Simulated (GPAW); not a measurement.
# Core-hole calculation of the P K edge in B vacancy in BP monolayer, part 2 of 2

What would an atomic-resolution core-loss or X-ray measurement see at and around this defect? System: B vacancy in BP monolayer.

GPAW 26.7.0; X-ray absorption from dipole matrix elements to empty bands, plane-wave PAW PBE.

So far. Step 3 (Ground state of the crystal): The mesh shows no gap, so the system is treated as a metal and the core electron is put at the Fermi level (neutral cell).

## Step 5: Spectrum with XCH, P atom 13

The holes are 8.5 Å apart. In GPAW the data set carries the hole's charge, so charge=0 means a charged cell and charge=-1 a neutral one. The excited electron is kept in the cell, where it fills the lowest empty states and screens the hole. After the field has converged, empty bands are computed with the density fixed and the dipole matrix elements are summed.

The absorber has 3 B at 1.88 Å (trigonal planar).

xas.py

```python
import numpy as np
from ase import Atoms
from ase.parallel import parprint, paropen
from gpaw import GPAW, PW, FermiDirac, Mixer, MixerDif, setup_paths
from gpaw.test import gen
setup_paths.insert(0, '.')
gen('P', name='fch1s', xcname='PBE', corehole=(1, 0, 1), write_xml=True)
from gpaw.mpi import world
world.barrier()

atoms = Atoms('B6P7',
    cell=[[-8.025, 2.77994155, 0],
     [1.605, -8.33982464, 0],
     [0, 0, 10.4]],
    scaled_positions=[[0.4201484, 0.1357188, 0.4849045],
     [0.8611738, 0.2855739, 0.5038782],
     [0.2785931, 0.425004, 0.5101532],
     [0.7153412, 0.5738158, 0.5043852],
     [0.1472797, 0.7252478, 0.485335],
     [0.5794726, 0.8549211, 0.5002412],
     [0.772739, 0.8148026, 0.5407348],
     [0.1787175, 0.9541446, 0.4382601],
     [0.6166992, 0.0932175, 0.5005171],
     [0.044127, 0.2319519, 0.5469514],
     [0.4736295, 0.3794851, 0.5000367],
     [0.9075604, 0.524983, 0.4898068],
     [0.334384, 0.668595, 0.4977765]],
    magmoms=[0.0, 0.0, 0.0, 0.0, 0.0, 0.0, 0.3, 0.3, 0.0, 0.3, 0.0, 0.0, 0.0],
    pbc=True)
atoms.calc = calc = GPAW(legacy_gpaw=True, mode=PW(400), xc='PBE', setups={12: 'fch1s'},
    kpts={'size': (3, 3, 1), 'gamma': True}, occupations=FermiDirac(0.1),
    charge=-1, mixer=MixerDif(0.05, 8, 50), maxiter=150,
    convergence={'density': 0.0001}, txt='scf.txt')
energy = atoms.get_potential_energy() + calc.get_reference_energy()
ef = calc.get_fermi_level()
out = dict(energy=energy, fermi=ef, forces=atoms.get_forces().tolist(), magmoms=atoms.get_magnetic_moments().tolist())
parprint(f'all-electron energy {energy:.4f} eV, Fermi level {ef:.4f} eV')
ev = np.array([[calc.get_eigenvalues(k, s) for k in range(len(calc.get_ibz_k_points()))] for s in range(calc.get_number_of_spins())])
out['homo'], out['lumo'], out['counts'] = ev[ev < ef].max(), ev[ev > ef].min(), sorted(set((ev < ef).sum((0, 2)).tolist()))
out['filled'] = (ev[:, 0] < ef).sum(1).tolist()

from ase.units import Ha
from gpaw.xas import dipole_matrix_elements
nb = int(calc.get_number_of_electrons() / 2) + 182
top, nb = nb, nb + 8 + nb // 12
nscf = calc.fixed_density(kpts={'size': (4, 4, 1), 'gamma': True}, nbands=nb,
    convergence={'bands': top, 'eigenstates': 1e-5}, maxiter=60, txt='nscf.txt')
cell = atoms.cell.array
ops = [cell.T @ U.T @ np.linalg.inv(cell.T) for U in nscf.wfs.kd.symmetry.op_scc]
E = np.arange(-6, 28, 0.1)
fwhm = np.interp(E, [4, 25], [0.9, 3.5])
Y, X, zero, highest = 0, 0, 1e9, 1e9
for spin in range(nscf.get_number_of_spins()):
    wfs = nscf.wfs
    A = dipole_matrix_elements(wfs.setups[12])
    eps = np.zeros((wfs.kd.nibzkpts, nb))
    d = np.zeros((3, A.shape[1], wfs.kd.nibzkpts, nb), complex)
    for kpt in wfs.kpt_u:
        if kpt.s == spin and 12 in kpt.P_ani:
            eps[kpt.k] = kpt.eps_n * Ha
            d[:, :, kpt.k] = (kpt.weight * wfs.nspins / 2) ** 0.5 * np.inner(A, kpt.P_ani[12])
    world.sum(eps)
    world.sum(d)
    T = np.einsum('amkn,bmkn->abkn', d, d.conj()).real
    T = sum(np.einsum('ai,ijkn,bj->abkn', R, T, R) for R in ops) / len(ops)
    empty = eps > ef
    zero, highest = min(zero, eps[empty].min()), min(highest, eps[:, top - 1].min())
    lines = [(eps, T, empty)] if spin == 0 else lines + [(eps, T, empty)]
for eps, T, empty in lines:
    f = np.einsum('aakn->akn', T).reshape(3, -1)
    x = eps.ravel() - zero
    w = np.interp(x, E, fwhm) / 2.35482
    g = np.exp(-0.5 * ((E[:, None] - x) / w) ** 2) / (w * (2 * np.pi) ** 0.5)
    Y = Y + (f * empty.ravel()) @ g.T
    X = X + (f * ~empty.ravel()) @ g.T
out.update(E=E.round(2).tolist(), xas=Y.tolist(), xes=X.tolist(), zero=zero, valid=highest - zero, nk=len(eps), nb=nb)
for i in range(0, len(E), 10):
    parprint(f'{E[i]:7.2f}', *(f'{v:10.3e}' for v in Y[:, i]))
import json
with paropen('out.json', 'w') as f:
    json.dump(out, f)
```

Run with:

```console
$ OMP_NUM_THREADS=1 mpirun -n 4 gpaw python xas.py
```

Numbers of over 12 decimals in the logs are rounded to 6 here.

The log of the run:

```text
Input parameters:
  charge: -1
  convergence: {density: 0.0001}
  kpts: {gamma: True,
         size: (3, 3, 1)}
  maxiter: 150
  mixer: {backend: pulay,
          beta: 0.05,
          method: difference,
          nmaxold: 8,
          weight: 50}
  mode: {ecut: 400.0,
         name: pw}
  occupations: {fixmagmom: False,
                name: fermi-dirac,
                width: 0.1}
  setups: {12: fch1s}
  xc: PBE

Initialize ...

[... PAW data sets ...]

Reference energy: -66971.305129  # eV

Spin-polarized calculation.
Initial magnetic moment: 0.900000

[... convergence settings ...]
Symmetries present (total): 1
  [... symmetry matrices ...]

9 k-points: 3 x 3 x 1 Monkhorst-Pack grid
5 k-points in the irreducible part of the Brillouin zone
       k-points in crystal coordinates                weights
   0:     0.00000000    0.00000000    0.00000000          1/9
   1:     0.00000000    0.33333333    0.00000000          2/9
   2:     0.33333333   -0.33333333    0.00000000          2/9
   3:     0.33333333    0.00000000    0.00000000          2/9
   4:     0.33333333    0.33333333    0.00000000          2/9

Wave functions: Plane wave expansion
  Cutoff energy: 400.000 eV
  Number of coefficients (min, max): 11766, 11788
  Pulay-stress correction: 0.000000 eV/Ang^3 (de/decut=0.000000)
  Using FFTW library
  Wavefunction extrapolation:
    Improved wavefunction reuse through dual PAW basis

Occupation numbers: Fermi-Dirac:
  width: 0.1000  # eV

Eigensolver
   Davidson(niter=2)

Densities:
  Coarse grid: 40*40*48 grid
  Fine grid: 80*80*96 grid
  Total Charge: 0.000000

Density mixing:
  Method: difference
  Backend: pulay
  Linear mixing parameter: 0.05
  old densities: 8
  Width of damping distribution: 1.1
  Damping of long wavelength oscillations: 50

[... Hamiltonian set-up ...]
Number of atoms: 13
Number of atomic orbitals: 52
Number of bands in calculation: 37
Number of valence electrons: 54
Bands to converge: occupied

... initialized

Initializing position-dependent things.

Density initialized from atomic densities
Creating initial wave functions:
  37 bands from LCAO basis set

                 P
            B       B      P
           P       P  B
             PB
                B    P
                        B
                       P

Atomic positions and initial magnetic moments

Positions:
   0 B     -3.153862    0.036117    5.043007    ( 0.0000,  0.0000,  0.0000)
   1 B     -6.452574    0.012377    5.240333    ( 0.0000,  0.0000,  0.0000)
   2 B     -1.553578   -2.769986    5.305593    ( 0.0000,  0.0000,  0.0000)
   3 B     -4.819639   -2.796916    5.245606    ( 0.0000,  0.0000,  0.0000)
   4 B     -0.017897   -5.639011    5.047484    ( 0.0000,  0.0000,  0.0000)
   5 B     -3.278119   -5.518992    5.202508    ( 0.0000,  0.0000,  0.0000)
   6 P     -4.893472   -4.647142    5.623642    ( 0.0000,  0.0000,  0.3000)
[...]
10 P     -3.191803   -1.848177    5.200382    ( 0.0000,  0.0000,  0.0000)
  11 P     -6.440574   -1.855301    5.093991    ( 0.0000,  0.0000,  0.0000)
  12 P     -1.610337   -4.646397    5.176876    ( 0.0000,  0.0000,  0.0000)

Unit cell:
           periodic     x           y           z      points  spacing
  1. axis:    yes   -8.025000    2.779942    0.000000    40     0.1839
  2. axis:    yes    1.605000   -8.339825    0.000000    40     0.1839
  3. axis:    yes    0.000000    0.000000   10.400000    48     0.2167

  Lengths:   8.492862   8.492862  10.400000
  Angles:   90.000000  90.000000 120.000000

Effective grid spacing dv^(1/3) = 0.2038

iter:   1  -108.215205                   +0.9145
iter:   2  -106.313030   -0.82  -0.72    +0.3388
iter:   3  -102.233243   -0.96  -0.77    -0.0044
iter:   4  -101.942320   -1.94  -0.98    -0.0021
iter:   5  -101.592504   -1.60  -1.06    -0.0064
iter:   6  -101.575921   -2.15  -1.42    -0.0166
iter:   7  -101.546697   -2.50  -1.47    -0.0329
iter:   8  -101.544906   -2.70  -1.90    -0.0421
iter:   9  -101.532479c  -3.48  -1.89    -0.0458
iter:  10  -101.517331   -3.47  -1.98    -0.0517
iter:  11  -101.514678c  -3.91  -2.28    -0.0527
iter:  12  -101.514836c  -4.29  -2.76    -0.0527
iter:  13  -101.514548c  -5.15  -2.82    -0.0526
iter:  14  -101.514353c  -5.39  -3.01    -0.0527
iter:  15  -101.514350c  -6.32  -3.31    -0.0527
iter:  16  -101.514344c  -5.94  -3.38    -0.0530
iter:  17  -101.514347c  -6.46  -3.65    -0.0533
iter:  18  -101.514318c  -6.61  -3.73    -0.0536
iter:  19  -101.514312c  -7.70c -3.99    -0.0538
iter:  20  -101.514318c  -7.60c -4.07c   -0.0538

Converged after 20 iterations.

Dipole moment: (5.930938, -6.804265, -0.026654) |e|*Ang

Total magnetic moment: (0.000000, 0.000000, -0.053817)
Local magnetic moments:
   0 B  ( 0.000000,  0.000000,  0.000147)
   1 B  ( 0.000000,  0.000000,  0.000415)
   2 B  ( 0.000000,  0.000000,  0.002402)
   3 B  ( 0.000000,  0.000000,  0.000020)
   4 B  ( 0.000000,  0.000000,  0.002691)
   5 B  ( 0.000000,  0.000000,  0.002572)
   6 P  ( 0.000000,  0.000000, -0.007052)
   7 P  ( 0.000000,  0.000000, -0.001990)
   8 P  ( 0.000000,  0.000000, -0.000813)
   9 P  ( 0.000000,  0.000000, -0.007484)
  10 P  ( 0.000000,  0.000000, -0.001407)
  11 P  ( 0.000000,  0.000000, -0.000976)
  12 P  ( 0.000000,  0.000000, -0.051673)

Energy contributions relative to reference atoms: (reference = -66971.305129)

Kinetic:        +73.551629
Potential:      -76.748214
External:        +0.000000
XC:             -97.960041
Entropy (-ST):   -0.142514
Local:           -0.286436
SIC:             +0.000000
--------------------------
Free energy:   -101.585575
Extrapolated:  -101.514318

Spin contamination: 0.252148 electrons
Showing only first 2 kpts
                      Up                     Down
 Kpt  Band  Eigenvalues  Occupancy  Eigenvalues  Occupancy
  0    25     -3.14992    0.99999     -3.15950    0.99999
  0    26     -1.96992    0.38302     -2.00009    0.45633
  0    27     -1.57110    0.01137     -1.59843    0.01490
  0    28      0.24710    0.00000      0.21334    0.00000

  1    25     -2.77673    0.99950     -2.78596    0.99954
  1    26     -2.33509    0.95988     -2.36445    0.96978
  1    27     -1.61950    0.01833     -1.64057    0.02253
  1    28     -0.63272    0.00000     -0.64317    0.00000

Fermi level: -2.01760

No gap
No difference between direct/indirect transitions

Forces in eV/Ang:
  0 B     0.13263    0.11970   -0.07627
  1 B    -0.10878   -0.15801    0.03693
  2 B     0.23912   -0.17059    0.15665
  3 B     0.42787   -0.21162    0.07839
  4 B     0.05212    0.05688   -0.22116
  5 B     0.17789    0.02298    0.18366
  6 P    -0.00175    0.18324   -0.14443
[...]
10 P    -0.11469   -0.05849   -0.08683
 11 P    -0.13914    0.11067   -0.02100
 12 P    -0.09649   -0.07215   -0.10973
Scalar-relativistic atomic PBE calculation for P (Phosphorus, Z=15)
Core hole in 1s state (1s occupation: 1.0)
450 radial gridpoints.
|------------------------------------------------|
|------------------------------------------------|
[... the atom generator's iteration count ...]

Energy contributions:
-------------------------
Kinetic:     +262.827971
XC:           -18.802338
Potential:   -506.301350
-------------------------
Total:       -262.275717

state      eigenvalue         ekin         rmax
-----------------------------------------------
1s^1.0 :   -82.638549   110.566952        0.067
2s^2.0 :    -7.880838    17.711957        0.400
2p^6.0 :    -6.208215    17.410471        0.328
3s^2.0 :    -0.985623     2.830847        1.423
3p^3.0 :    -0.622564     2.237529        1.549
-----------------------------------------------
(units: Bohr and Hartree)

Generating PAW setup
Kinetic energy of the core from tauc = 251.042791
Cutoffs:
rc(s)=1.800
rc(p)=1.800
rc(d)=1.800
rc(vbar)=1.620
rc(comp)=1.800
rc(nct)=1.800

Kinetic energy of the core states: 250.453690
Charge: 1.0
Core electrons: 9.0
Valence electrons: 5.0
Pseudo-core charge: 0.080239
Shape function alpha=3.086
Pseudo-electron charge 5.484265
state    eigenvalue         norm
--------------------------------
3s(2) :    -0.985623     1.194581
*s    :     0.014377
3p(3) :    -0.622564     1.004954
*p    :     0.377436
*d    :     0.000000
--------------------------------

Diagonalizing with gridspacing h=0.050

state   all-electron     PAW
-------------------------------
3s:      -0.985623    -0.986051
3p:      -0.622564    -0.622827
*d:                   -0.149877
*f:                   -0.018076
-------------------------------
all-electron energy -67072.8194 eV, Fermi level -2.0176 eV
  -6.00  3.782e-61  1.131e-60  1.994e-61
  -5.00  9.136e-45  2.712e-44  5.064e-45
  -4.00  2.438e-31  7.093e-31  1.479e-31
  -3.00  7.481e-21  2.062e-20  5.272e-21
  -2.00  2.902e-13  6.974e-13  2.507e-13
  -1.00  1.725e-08  3.052e-08  1.797e-08
  -0.00  2.034e-06  2.115e-06  2.280e-06
[...]
25.00  3.158e-06  3.262e-06  4.665e-06
  26.00  2.428e-06  2.554e-06  3.330e-06
  27.00  1.518e-06  1.613e-06  1.906e-06
```

Elapsed: 9.2 min, on 4 MPI ranks of Arm Neoverse V1, shared host; peak memory 0.63 GiB; 37 min of CPU time.

The P K spectrum, P atom 13, excited-electron core hole (neutral cell) (energy from the lowest empty level; intensity scaled to a mean of 1 over the first 20 eV):

```tsv
E (eV)	isotropic	ε ∥ x	ε ∥ y	ε ∥ z
-2.0	0.00	0.00	0.00	0.00
-1.5	0.00	0.00	0.00	0.00
-1.0	0.00	0.00	0.00	0.00
-0.5	0.06	0.05	0.07	0.06
0.0	0.28	0.26	0.27	0.30
0.5	0.31	0.29	0.22	0.41
1.0	0.31	0.07	0.05	0.82
1.5	0.54	0.03	0.03	1.58
2.0	0.55	0.06	0.05	1.53
2.5	0.42	0.11	0.10	1.06
3.0	0.43	0.37	0.41	0.50
3.5	1.03	1.18	1.16	0.75
4.0	1.49	1.76	1.64	1.08
4.5	1.44	1.70	1.53	1.07
5.0	1.29	1.46	1.48	0.94
5.5	1.19	1.23	1.34	0.98
6.0	1.23	1.22	1.35	1.10
6.5	1.21	1.26	1.40	0.96
7.0	1.10	1.34	1.31	0.64
7.5	1.09	1.52	1.33	0.43
8.0	1.17	1.69	1.49	0.33
8.5	1.22	1.71	1.62	0.33
9.0	1.21	1.56	1.68	0.39
9.5	1.18	1.39	1.65	0.49
10.0	1.10	1.22	1.49	0.60
10.5	0.99	1.07	1.21	0.68
11.0	0.89	0.97	0.98	0.74
11.5	0.86	0.93	0.87	0.79
12.0	0.87	0.94	0.83	0.84
12.5	0.91	0.99	0.84	0.89
13.0	0.95	1.02	0.88	0.94
13.5	0.99	1.06	0.95	0.97
14.0	1.03	1.11	1.04	0.92
14.5	1.05	1.18	1.14	0.82
15.0	1.07	1.24	1.23	0.73
15.5	1.10	1.31	1.33	0.67
16.0	1.14	1.37	1.42	0.64
16.5	1.18	1.42	1.49	0.63
17.0	1.20	1.44	1.51	0.64
17.5	1.19	1.44	1.47	0.66
18.0	1.16	1.39	1.39	0.70
18.5	1.12	1.32	1.28	0.76
19.0	1.07	1.22	1.16	0.82
19.5	1.02	1.12	1.06	0.87
20.0	0.97	1.02	0.97	0.91
20.5	0.92	0.93	0.89	0.94
21.0	0.87	0.84	0.83	0.95
21.5	0.82	0.75	0.76	0.94
22.0	0.76	0.68	0.70	0.91
```

Main maxima below 21 eV (height): 0.3 eV (0.34), 1.7 eV (0.57), 4.1 eV (1.51), 6.2 eV (1.24), 8.6 eV (1.22) and 17.1 eV (1.20). A K edge sees empty p states on the absorber.

The total-energy difference is 2138.79 eV. The functional leaves an error of a few eV in such absolute values.

## Step 6: Runs not followed above

These runs aren't followed: redraws of a spectrum that repeat one shown, runs with a planted fault or a state judged unsound, or a program's part that gave no sound spectrum.

| program | step | status | elapsed |
| --- | --- | --- | --- |
| GPAW | spectrum with XCH | converged | 9.3 min |

## Step 7: Summary of results

```yaml
absorber_and_edge: P K, atom 13 of the ground-state input (counted from 1)
surroundings: 3 B at 1.88 Å (trigonal planar)
highest_intensity_below_16_ev: 4.1 eV above the zero, height 1.51
photon_energy_of_the_zero_spin_polarised_hole_raw: 2138.8 eV (uncertain by a few eV)
```

**Reading.** The P K edge of atom 13, with 3 B at 1.88 Å (trigonal planar), has its highest intensity of the first 16 eV at 4.1 eV above the zero, near 2143 eV in photon energy (uncertain by a few eV), 1.5 times the mean level of the first 20 eV (Gaussian full width 0.9 eV up to 4 eV, rising linearly to 3.5 eV at 25 eV). At the P K edge of atom 13 polarisation matters most near 1.7 eV, where the curves differ by 1.6 on this scale. The hole lies in one spin channel, while the script sums the empty states of both and takes the lower zero; where the two channels are split, this blurs and shifts the curve. The cell shows no gap over 0.35 eV; the host's own band filling, the defect's levels or the functional may be the cause. The first peak sits at the Fermi energy, where the partly filled level is cut, so its height is uncertain. Some eV above the zero the states pass the vacuum level, and features normal to the sheet may then be states of the box. In so small a cell the defects form an ordered array, and no site is far from one.

[Banner, clock and machine lines of the logs are left out without a mark of their own.]

[Logs are printed without paths, hosts, clocks, repeated set-up lines and the standing remarks that a program may print on its own settings, such as how far it seeks lower states.]

[Hosts, paths, dates, database ids (printed as entryN), source tags and the programs' standing remarks are cut or masked in the printed files.]

[Lists of maxima count a maximum above −3 eV only where it reaches 4 % of the highest in the window and stands out from its surroundings by 2 % of it (1.5 % where it reaches 55 %); shoulders and weaker maxima are passed over, and of the rest the first, up to two pre-edge ones and the few strongest are named.]
